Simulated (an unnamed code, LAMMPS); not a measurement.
## Finding the fault: liquid HfO2 at 3173 K (129 atoms)

Program: the unnamed code. The cell: 43 Hf and 86 O.

Contents of input.yaml:

```yaml
crystal:
  lattice:
    - [12.2605, 0.0, 0.0]
    - [0.0, 12.2605, 0.0]
    - [0.0, 0.0, 12.2605]
  atoms:
    - { symbol: Hf, position: [0.2745, 0.61049, 0.51155] }
    - { symbol: Hf, position: [0.76572, 0.24998, 0.28381] }
    - { symbol: Hf, position: [0.01027, 0.37635, 0.0962] }
    - { symbol: Hf, position: [0.99843, 0.15268, 0.43422] }
    - { symbol: Hf, position: [0.25129, 0.23794, 0.12022] }
    - { symbol: Hf, position: [0.28257, 0.49653, 0.98226] }
    - { symbol: Hf, position: [0.03309, 0.91054, 0.79716] }
    - { symbol: Hf, position: [0.53041, 0.28881, 0.95434] }
    - { symbol: Hf, position: [0.59262, 0.46796, 0.46128] }
    - { symbol: Hf, position: [0.55295, 0.66616, 0.64593] }
    - { symbol: Hf, position: [0.49975, 0.70211, 0.00202] }
    - { symbol: Hf, position: [0.25998, 0.80954, 0.69982] }
    - { symbol: Hf, position: [0.60645, 0.99581, 0.94088] }
    - { symbol: Hf, position: [0.81141, 0.25827, 0.93948] }
    - { symbol: Hf, position: [0.28502, 0.15412, 0.515] }
    - { symbol: Hf, position: [0.07001, 0.18259, 0.72036] }
    - { symbol: Hf, position: [0.32627, 0.63593, 0.25637] }
    - { symbol: Hf, position: [0.1075, 0.90816, 0.4858] }
    [... 105 atom lines left out ...]
    - { symbol: O, position: [0.25749, 0.8524, 0.52816] }
    - { symbol: O, position: [0.7944, 0.93055, 0.50179] }
    - { symbol: O, position: [0.44203, 0.49555, 0.54336] }
    - { symbol: O, position: [0.14644, 0.48468, 0.53974] }
    - { symbol: O, position: [0.25505, 0.51523, 0.36218] }
    - { symbol: O, position: [0.8988, 0.13962, 0.2825] }
kpoints:
  mp_grid: { grid: [1, 1, 1] }
hamiltonian:
  xc: pbe
scf:
  occupations: { method: fermi_dirac, width: 0.3 }
  n_extra_bands: 0
  max_iter: 75
output:
  forces: true
```

Launch:

```console
$ dft run input.yaml --threads 5 --pin off --max-ram 76800MiB --backend cuda --events-out ev --progress --plain --runs-dir out
```

Log:

```text
Error: inconsistent input (scf.n_extra_bands, scf.occupations.method): n_bands = 817 leaves no empty band above the 817 bands per channel that the deck's 1634 electrons occupy, and the occupations search for the Fermi level (a smearing at a finite width, or tetrahedra): [...]
```

Elapsed: 0.07 s, on 5 threads of AMD EPYC 7R13 (Zen 3), shared host; peak memory 0.091 GiB.

**Question.** What is wrong with this input, and how is it mended?

Too few bands: scf.n_extra_bands = 0, scf.occupations.method = "fermi_dirac" and scf.occupations.width = 0.3.

The fix is to take out scf.n_extra_bands.

The program refused it before any cycle.

[Logs are printed without paths, hosts, clocks, repeated set-up lines and the standing remarks that a program may print on its own settings, such as how far it seeks lower states.]

[Hosts, paths, dates, database ids (printed as entryN), source tags and the programs' standing remarks are cut or masked in the printed files.]
